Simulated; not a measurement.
**How many bands does the GW gap of CuCl (honeycomb monolayer) need?**

Aim: see how the G0W0 gap of CuCl (honeycomb monolayer) on PBE moves with empty bands and screening cutoff, and what each rung costs.

Main program and level: unnamed code; G0W0 on PBE, plane waves, PAW.

In doubt: one-shot GW on d or f shells is unsure, so the values of those runs are not to be relied on.

**1. The starting structure**

The cell holds 2 atoms: 1 Cu and 1 Cl. Its edges and angles: a = 3.880 Å, b = 3.880 Å, c = 23.200 Å, α = 90.0°, β = 90.0°, γ = 120.0°. Vacuum lies along c.

The structure was relaxed with PBE. The runs that relaxed it are not among those shown. The default PAW set here is soft_2. Its files were made with PBE. The Coulomb interaction is cut off across the vacuum.

**2. 66 empty bands, screening to 21 eV**

G0W0 replaces the xc potential by the self-energy, built once from these orbitals. Only a window of levels is corrected, while the sums run over the empty bands that the input names.

Contents of input.yaml:

```yaml
crystal:
  lattice:
    - [3.8798615534, 0.0, 0.0]
    - [-1.9399307767, 3.3600586684, 0.0]
    - [0.0, 0.0, 23.2]
  atoms:
    - { symbol: Cu, position: [0.3333333333, 0.6666666667, 0.5000762377] }
    - { symbol: Cl, position: [0.6666666667, 0.3333333333, 0.4999237623] }
  periodic: [true, true, false]
kpoints:
  mp_grid: { grid: [6, 6, 1] }
hamiltonian:
  xc: pbe
scf:
  occupations: { method: fixed }
gw:
  n_empty_bands: 66
  ecut_chi: 21.0
  qp_bands: [v2, c2]
  qp_kpoints: band_edges
  screening: { model: contour_deformation }
```

The run is started by

```bash
dft run input.yaml --threads 8 --pin off --max-ram 13824MiB --backend cpu --events-out ev --progress --plain --runs-dir out
```

Numbers of over 12 decimals in the logs are rounded to 6 here.

Log:

```text
Engine: dft, aarch64-unknown-linux-gnu
Pseudopotentials: kind: paw
Pseudopotential: Cu, paw, valence charge 19, recommended cutoff 420 eV (normal), Cu.paw
Pseudopotential: Cl, paw, valence charge 7, recommended cutoff 420 eV (normal), Cl.paw
Functional definition: PBE
  parameter kappa = 0.804
  parameter beta = 0.066725
  exchange = pbe_x(kappa = kappa, mu = beta*pi^2/3)
  correlation = pbe_c(beta = beta)
Crystal: 2 atoms, lattice volume = 302.448 Å³
Basis set: ecut = 420 eV, 5981 PW (Γ)
Bands: 17, of which v1, the nominal top of the filled ones, is band 13 counted from 1 (12 counted from 0)
Symmetry: 6 space group operations
Space group: P3m1 (ITA 156), of the structure as read, at distance tolerance 6.7e-5 Å
k-points: 7 of 36 (time reversal used)
Non-local potential: Cu, projectors of the file, l = 0: 3, l = 1: 2, l = 2: 3, l = 3: 1
Non-local potential: Cl, projectors of the file, l = 0: 2, l = 1: 2, l = 2: 2
PAW form: soft (Blöchl's): semilocal exchange-correlation on the pseudo side does not see the compensation charge
PAW one-centre angular grid: Cu, 590 points (default); XC on 64 Gauss nodes
PAW one-centre angular grid: Cl, 110 points (default); XC on 64 Gauss nodes
Initial density: superposition of atomic densities (neutral atoms: chi_scale 0, normalization atom), corrected by the library's trained network
Initial wavefunctions: pseudopotential atomic-orbital guess
Functional: x = pbe(κ = 0.804, μ = 0.219515), c = pbe(β = 0.066725)
SCF iter   1: F=—  HF=-7705.360191 eV  |F-HF|=—  |Δ(HF+E_count)|=         —  Δρ=6.53e-4  dr2=1.23e-3  ethr=1.77e-3  ⟨swp⟩=6.3  Hψ=633  notcnv=0  defer=14
preconditioner: auto → none  [insulator: Δε(μ)=1.165 eV  Ē_g=9.207 eV  n_scr=12 (ndim 8)  ℏωp=9.1 eV  f_vac=0.825  ε∞_Penn≈2.0]
SCF iter   2: F=—  HF=-7705.362785 eV  |F-HF|=—  |Δ(HF+E_count)|=   2.59e-3  Δρ=8.01e-4  dr2=9.69e-4  ethr=4.75e-6  ⟨swp⟩=3.6  Hψ=354  notcnv=0  defer=14
SCF iter   3: F=—  HF=-7705.363093 eV  |F-HF|=—  |Δ(HF+E_count)|=   3.08e-4  Δρ=4.87e-4  dr2=5.67e-4  ethr=3.73e-6  ⟨swp⟩=2.3  Hψ=221  notcnv=0  defer=14
SCF iter   4: F=—  HF=-7705.363133 eV  |F-HF|=—  |Δ(HF+E_count)|=   4.04e-5  Δρ=5.82e-5  dr2=1.14e-5  ethr=2.18e-6  ⟨swp⟩=2.9  Hψ=205  notcnv=0  defer=14
SCF iter   5: F=—  HF=-7705.363147 eV  |F-HF|=—  |Δ(HF+E_count)|=   1.37e-5  Δρ=2.88e-5  dr2=2.22e-6  ethr=4.37e-8  ⟨swp⟩=2.9  Hψ=238  notcnv=0  defer=14
SCF iter   6: F=—  HF=-7705.363151 eV  |F-HF|=—  |Δ(HF+E_count)|=   3.99e-6  Δρ=1.17e-5  dr2=2.97e-7  ethr=8.52e-9  ⟨swp⟩=2.3  Hψ=187  notcnv=0  defer=14
iter 7 met the thresholds in force, and the SCF goes on: an eigenvalue changes by 12.76 meV, over its tolerance of 10.00 meV (output.eigenvalues, Limitations)
SCF iter   7: F=-7705.363151 eV  HF=-7705.363151 eV  |F-HF|=2.62e-8  |Δ(HF+E_count)|=   2.65e-9  Δρ=1.86e-6  dr2=1.88e-8  ethr=3.85e-10  ⟨swp⟩=11.9  Hψ=639  notcnv=0
iter 8 met the thresholds in force, and the SCF goes on: an eigenvalue changes by 10.48 meV, over its tolerance of 10.00 meV (output.eigenvalues, Limitations)
SCF iter   8: F=-7705.363151 eV  HF=-7705.363151 eV  |F-HF|=2.61e-8  |Δ(HF+E_count)|=   1.08e-8  Δρ=8.42e-7  dr2=1.50e-9  ethr=7.23e-11  ⟨swp⟩=3.1  Hψ=418  notcnv=0
Mixer restart at iter 8: flushing history
SCF iter   9: F=-7705.363151 eV  HF=-7705.363151 eV  |F-HF|=6.98e-9  |Δ(HF+E_count)|=   2.87e-8  Δρ=1.40e-6  dr2=6.26e-9  ethr=5.78e-12  ⟨swp⟩=5.0  Hψ=531  notcnv=0
SCF 1 converged in 9 iterations: F = -7705.363151 eV  dr2 = 6.26e-9
  greatest PAW one-centre occupation: 1.000 electrons in one spin orbital (limit 2), on the Cu atom at site 0 (counted from 0), in its partial waves of l = 0
NSCF: frozen V_eff on 7 k-points
G₀W₀ screening: q 1/7
[... further progress lines ...]
SCF converged after 9 iterations
an eigenvalue changed by more than its tolerance at an iteration that met the thresholds in force, so the SCF went on 2 times, its first undamped step at iteration 8: the last check found none over its tolerance
Free energy (F): -7705.363151 eV
Harris-Foulkes:  -7705.363151 eV  (|F-HF|=6.98e-9)
Internal energy: -7705.363151 eV  (E = F + TS)
E sigma→0 (E₀):  -7705.363151 eV
Fermi energy:    -4.435073 eV
--- Per-component energies (eV) ---
  E_band       = -828.662095
  E_kinetic    = 461.578514
  E_local      = -30403.475055  (includes V_loc(G=0)·N_el)
  E_nonlocal   = 434.591315
  E_hartree    = 14693.433750
  E_xc         = -193.675579
  E_vxc        = -233.537735  (∫ρ·V_xc dr)
  E_paw        = -2336.300607  (= ΣΔE_a)
  E_vpaw       = -474.680602  (= ΣTr[D̂ρ^β])
  E_aug_tail   = 0.000367  (compensation charges beyond the density's cutoff)
  E_ewald      = 9638.484145
  E_smearing   = -0.000000  (= −TS)
  E_closure    = -0.000000  (closes the sum)
  Σ components = -7705.363151   (vs F -7705.363151, Δ=0.00e0)
--- Band table (eV; the first three rows and the last of 7) ---
  k-point 0: bands = [... 9 lower, -6.0351, -6.0351, -4.4351, -4.4351, -3.2724, -0.6515 (-0.6532°), -0.1638, 0.5770]
  k-point 1: bands = [... 9 lower, -6.0326, -5.9238, -5.0604, -4.7809, -2.3746, -0.4808 (-0.4814°), 0.2288, 0.8610]
  k-point 2: bands = [... 9 lower, -6.0523, -5.7424, -5.6760, -5.3847, -1.2057, -0.2730 (-0.2730°), 1.0022, 1.7043]
  k-point 6: bands = [... 9 lower, -6.1863, -5.8841, -5.8080, -5.3905, 0.0196, 0.5012, 2.3513, 2.6835]
  ° read free of the cell's end (the report's vacuum.weakly_bound_levels)
--- G₀W₀: contour deformation, 7 samples at zero and on the imaginary axis and 3 off it, 36 q-points, 66 empty bands' worth ---
  eigenvalues of the whole cell's RPA ε∞ on this k-mesh (on a slab, of 1 + 4πα/V) = 1.0923, 1.8215, 1.8215; static W/v taken at q = 0 is 0.718195
  gw.qp_kpoints: band_edges: 4 of 7 stored k-points solved, in 1 pass; an edge of the gap read off the rows below is read off those points alone
    valence top: of the k-points left out ik 4 came nearest to being solved in a further pass, in band 13 (counted from 1, as in the quasiparticle table): it holds the edge there only if its correction is more favourable than any solved in that band by at least 0.876 eV; those differ by 0.454 eV
    conduction bottom: of the k-points left out ik 4 came nearest to being solved in a further pass, in band 15 (counted from 1, as in the quasiparticle table): it holds the edge there only if its correction is more favourable than any solved in that band by at least 1.877 eV; those differ by 0.584 eV
  `?` marks the rows in doubt; gw_qp.tsv's column doubts and the gw_qp event give each row's grounds
    ik  band        ε_KS         Σx   Σc(E_QP)       V_xc       Z   E_QP_lin       E_QP  E_QP is
     0    12     -4.4351   -41.3376     4.8609   -33.8081  0.7030    -7.0091    -7.1037  root
     0    13     -4.4351   -41.3376     4.8609   -33.8081  0.7030    -7.0091    -7.1037  root
     0    14     -3.2724    -7.4246    -2.5624   -11.6451  0.7666    -1.9587    -1.6143  root ?
     0    15     -0.6515    -1.8660    -1.4734    -3.8862  0.8311    -0.0765    -0.1047  root
     1    12     -5.0604   -40.5331     4.9602   -32.8069  0.6859    -7.6189    -7.8263  root ?
     1    13     -4.7809   -41.2705     4.9787   -33.4944  0.6941    -7.3779    -7.5782  root ?
     1    14     -2.3746    -8.5348    -2.4156   -12.5124  0.7567    -1.1241    -0.8126  root ?
     1    15     -0.4808    -2.3564    -1.7369    -4.7396  0.8164     0.2148     0.1655  root
     3    12     -5.6611   -42.7938     5.7510   -33.9871  0.6674    -8.3976    -8.7168  root ?
     3    13     -5.5365   -42.9513     5.7436   -34.0849  0.6773    -8.4436    -8.6593  root ?
     3    14     -0.8081    -9.6906    -2.7880   -14.2334  0.7417     0.6806     0.9466  root ?
     3    15     -0.2807    -4.2685    -2.7789    -7.9599  0.7644     0.8073     0.6318  root ?
     6    12     -5.8080   -46.0765     6.3643   -36.4702  0.6547    -8.7473    -9.0499  root ?
     6    13     -5.3905   -43.6571     5.7959   -34.7632  0.6801    -8.3332    -8.4886  root ?
     6    14      0.0196    -3.8105    -2.5416    -7.8871  0.7536     1.2651     1.5547  root ?
     6    15      0.5012    -9.2349    -4.2821   -14.6473  0.6981     2.3035     1.6316  root ?
```

Elapsed: 6.4 s, on 8 threads of Arm Neoverse V1, shared host; peak memory 1 GiB.

This step gave:

```yaml
bands_summed: 79
plane_waves_in_the_screening_matrix: 83
q_points_in_the_mesh: 36
g0w0_gap_on_the_mesh: 5.489 eV
k_of_the_valence_top: 0, 0, 0
k_of_the_conduction_bottom: 0, 0, 0
starting_gap_on_the_mesh: 1.163 eV
z_at_the_valence_top: 0.7030
z_at_the_conduction_bottom: 0.7666
least_direct_g0w0_gap_on_the_computed_points: 5.489 eV
```

The gap on the mesh goes from 1.16 eV to 5.49 eV, a correction of +4.33 eV. The program marks an edge row as in doubt. Between the two edge states, bare exchange in place of the xc potential would open the gap by 11.75 eV, and correlation takes back 7.42 eV.

**3. 186 empty bands, screening to 42 eV**

Bands and screening cutoff are moved together, since each hides the error of the other.

Edit input.yaml of step 2 so:

```diff
@@ -16,4 +16,4 @@
 gw:
-  n_empty_bands: 66
-  ecut_chi: 21.0
+  n_empty_bands: 186
+  ecut_chi: 42.0
   qp_bands: [v2, c2]
```

Log:

```text
[...]
Crystal: 2 atoms, lattice volume = 302.448 Å³
Basis set: ecut = 420 eV, 5981 PW (Γ)
Bands: 17, of which v1, the nominal top of the filled ones, is band 13 counted from 1 (12 counted from 0)
Symmetry: 6 space group operations
[...]
k-points: 7 of 36 (time reversal used)
[...]
SCF iter   1: F=—  HF=-7705.360191 eV  |F-HF|=—  |Δ(HF+E_count)|=         —  Δρ=6.53e-4  dr2=1.23e-3  ethr=1.77e-3  ⟨swp⟩=6.3  Hψ=633  notcnv=0  defer=14
[...]
SCF iter   9: F=-7705.363151 eV  HF=-7705.363151 eV  |F-HF|=6.98e-9  |Δ(HF+E_count)|=   2.87e-8  Δρ=1.40e-6  dr2=6.26e-9  ethr=5.78e-12  ⟨swp⟩=5.0  Hψ=531  notcnv=0
SCF 1 converged in 9 iterations: F = -7705.363151 eV  dr2 = 6.26e-9
[...]
NSCF: frozen V_eff on 7 k-points
G₀W₀ screening: q 1/7
[... further progress lines ...]
SCF converged after 9 iterations
[...]
Free energy (F): -7705.363151 eV
[...]
Internal energy: -7705.363151 eV  (E = F + TS)
E sigma→0 (E₀):  -7705.363151 eV
Fermi energy:    -4.435073 eV
[...]
--- Band table (eV; the first three rows and the last of 7) ---
  k-point 0: bands = [... 9 lower, -6.0351, -6.0351, -4.4351, -4.4351, -3.2724, -0.6515 (-0.6532°), -0.1638, 0.5770]
  k-point 1: bands = [... 9 lower, -6.0326, -5.9238, -5.0604, -4.7809, -2.3746, -0.4808 (-0.4814°), 0.2288, 0.8610]
  k-point 2: bands = [... 9 lower, -6.0523, -5.7424, -5.6760, -5.3847, -1.2057, -0.2730 (-0.2730°), 1.0022, 1.7043]
  k-point 6: bands = [... 9 lower, -6.1863, -5.8841, -5.8080, -5.3905, 0.0196, 0.5012, 2.3513, 2.6835]
  ° read free of the cell's end (the report's vacuum.weakly_bound_levels)
[...]
bands read: the sum over 199 bands ends inside a degenerate multiplet in 1 slot, whose members it reads at an even weight; the widest, k=0: bands 199 to 200 (counted from 1) at 1/2 each
[...]
0    12     -4.4351   -41.3376     5.5852   -33.8081  0.6789    -6.1803    -6.3794  root ?
     0    13     -4.4351   -41.3376     5.5852   -33.8081  0.6789    -6.1803    -6.3794  root ?
     0    14     -3.2724    -7.4246    -3.2836   -11.6451  0.7619    -2.1357    -2.3355  root ?
     0    15     -0.6515    -1.8660    -1.5135    -3.8862  0.8300    -0.1220    -0.1448  root
     1    12     -5.0604   -40.5331     5.7957   -32.8069  0.6626    -6.7972    -6.9909  root ?
     1    13     -4.7809   -41.2705     5.8197   -33.4944  0.6701    -6.5427    -6.7373  root ?
     1    14     -2.3746    -8.5348    -3.0625   -12.5124  0.7513    -1.2690    -1.4595  root ?
     1    15     -0.4808    -2.3564    -1.7920    -4.7396  0.8140     0.1481     0.1104  root
     3    12     -5.6611   -42.7938     6.9525   -33.9871  0.6421    -7.4882    -7.5153  root ?
     3    13     -5.5365   -42.9513     6.9124   -34.0849  0.6522    -7.4888    -7.4904  root
     3    14     -0.8081    -9.6906    -2.9446   -14.2334  0.7354     0.4926     0.7901  root ?
     3    15     -0.2807    -4.2685    -2.8785    -7.9599  0.7603     0.6428     0.5322  root ?
     6    12     -5.8080   -46.0765     7.7863   -36.4702  0.6287    -7.7024    -7.6280  root ?
     6    13     -5.3905   -43.6571     6.9106   -34.7632  0.6547    -7.3560    -7.3738  root
     6    14      0.0196    -3.8105    -3.2062    -7.8871  0.7488     1.0361     0.8901  root ?
     6    15      0.5012    -9.2349    -3.5431   -14.6473  0.6893     2.0200     2.3706  root ?
```

Wall time 19 s (8 threads); peak memory 2.3 GiB.

Numbers from this step:

| Item | Value |
| --- | --- |
| bands summed | 199 |
| plane waves in the screening matrix | 181 |
| q-points in the mesh | 36 |
| G0W0 gap on the mesh | 4.044 eV |
| k of the valence top | 0, 0, 0 |
| k of the conduction bottom | 0, 0, 0 |
| starting gap on the mesh | 1.163 eV |
| Z at the valence top | 0.6789 |
| Z at the conduction bottom | 0.7619 |
| least direct G0W0 gap on the computed points | 4.044 eV |

Against the run with 6×6×1 mesh, 66 empty bands, screening to 21 eV, the gap moves by −1.45 eV.

**4. 402 empty bands, screening to 70 eV**

Edit input.yaml of step 3 so:

```diff
@@ -15,5 +15,6 @@
   occupations: { method: fixed }
+  convergence: { dr2_threshold: 1.0e-10 }
 gw:
-  n_empty_bands: 186
-  ecut_chi: 42.0
+  n_empty_bands: 402
+  ecut_chi: 70.0
   qp_bands: [v2, c2]
```

Log:

```text
[...]
Crystal: 2 atoms, lattice volume = 302.448 Å³
Basis set: ecut = 420 eV, 5981 PW (Γ)
Bands: 17, of which v1, the nominal top of the filled ones, is band 13 counted from 1 (12 counted from 0)
Symmetry: 6 space group operations
[...]
k-points: 7 of 36 (time reversal used)
[...]
3    15     -0.2807    -4.2685    -2.9377    -7.9599  0.7602     0.5579     0.4729  root
     6    12     -5.8079   -46.0764     8.0483   -36.4702  0.6210    -7.2062    -7.3659  root ?
     6    13     -5.3905   -43.6572     7.2066   -34.7633  0.6472    -6.9061    -7.0778  root ?
     6    14      0.0196    -3.8105    -3.2801    -7.8871  0.7487     0.9211     0.8161  root ?
     6    15      0.5013    -9.2349    -3.6824   -14.6474  0.6868     1.8419     2.2313  root ?
[key lines of the parts left out:]
SCF converged after 10 iterations
Free energy (F): -7705.363151 eV
Fermi energy:    -4.435018 eV
```

The job ended after 75 s (8 threads; peak memory 5.6 GiB; 9.3 min of CPU time).

Numbers from this step:

- bands summed: 415
- plane waves in the screening matrix: 421
- G0W0 gap on the mesh: 3.664 eV
- k of the valence top: 0, 0, 0
- k of the conduction bottom: 0, 0, 0
- starting gap on the mesh: 1.163 eV
- least direct G0W0 gap on the computed points: 3.664 eV

Against the run with 6×6×1 mesh, 186 empty bands, screening to 42 eV, the gap moves by −0.38 eV.

**5. 738 empty bands, screening to 105 eV**

Edit input.yaml of step 4 so:

```diff
@@ -15,6 +15,5 @@
   occupations: { method: fixed }
-  convergence: { dr2_threshold: 1.0e-10 }
 gw:
-  n_empty_bands: 402
-  ecut_chi: 70.0
+  n_empty_bands: 738
+  ecut_chi: 105.0
   qp_bands: [v2, c2]
```

Log:

```text
[...]
Crystal: 2 atoms, lattice volume = 302.448 Å³
Basis set: ecut = 420 eV, 5981 PW (Γ)
Bands: 17, of which v1, the nominal top of the filled ones, is band 13 counted from 1 (12 counted from 0)
Symmetry: 6 space group operations
[...]
k-points: 7 of 36 (time reversal used)
[...]
3    15     -0.2807    -4.2685    -2.9690    -7.9599  0.7605     0.5164     0.4417  root
     6    12     -5.8080   -46.0765     8.6350   -36.4702  0.6180    -7.0208    -6.7793  root ?
     6    13     -5.3905   -43.6571     7.2924   -34.7632  0.6445    -6.7501    -6.9920  root ?
     6    14      0.0196    -3.8105    -3.3192    -7.8871  0.7491     0.8676     0.7771  root
     6    15      0.5012    -9.2349    -3.6664   -14.6473  0.6865     1.7293     2.2473  root ?
[key lines of the parts left out:]
SCF converged after 9 iterations
Free energy (F): -7705.363151 eV
Fermi energy:    -4.435073 eV
```

Elapsed: 4.9 min, on 8 threads; peak memory 12 GiB.

Numbers from this step:

```
bands summed                                 : 751
plane waves in the screening matrix          : 765
G0W0 gap on the mesh                         : 3.514 eV
k of the valence top                         : 0, 0, 0
k of the conduction bottom                   : 0, 0, 0
starting gap on the mesh                     : 1.163 eV
least direct G0W0 gap on the computed points : 3.514 eV
```

Against the run with 6×6×1 mesh, 402 empty bands, screening to 70 eV, the gap moves by −0.15 eV.

[end of part 1 of 2]

[Paths, hosts, dates, memory and timing lines, banners, echoed tables and standing remarks are left out of the program output.]

[Logs are printed without paths, hosts, clocks, repeated set-up lines and the standing remarks that a program may print on its own settings, such as how far it seeks lower states.]

[Runs of the session that timed out or met a known fault of the program may be left out.]

[Cells called generated may have been cut or substituted from an entry of the Crystallography Open Database or the Materials Project.]

[Hosts, paths, dates, database ids (printed as entryN), source tags and the programs' standing remarks are cut or masked in the printed files.]
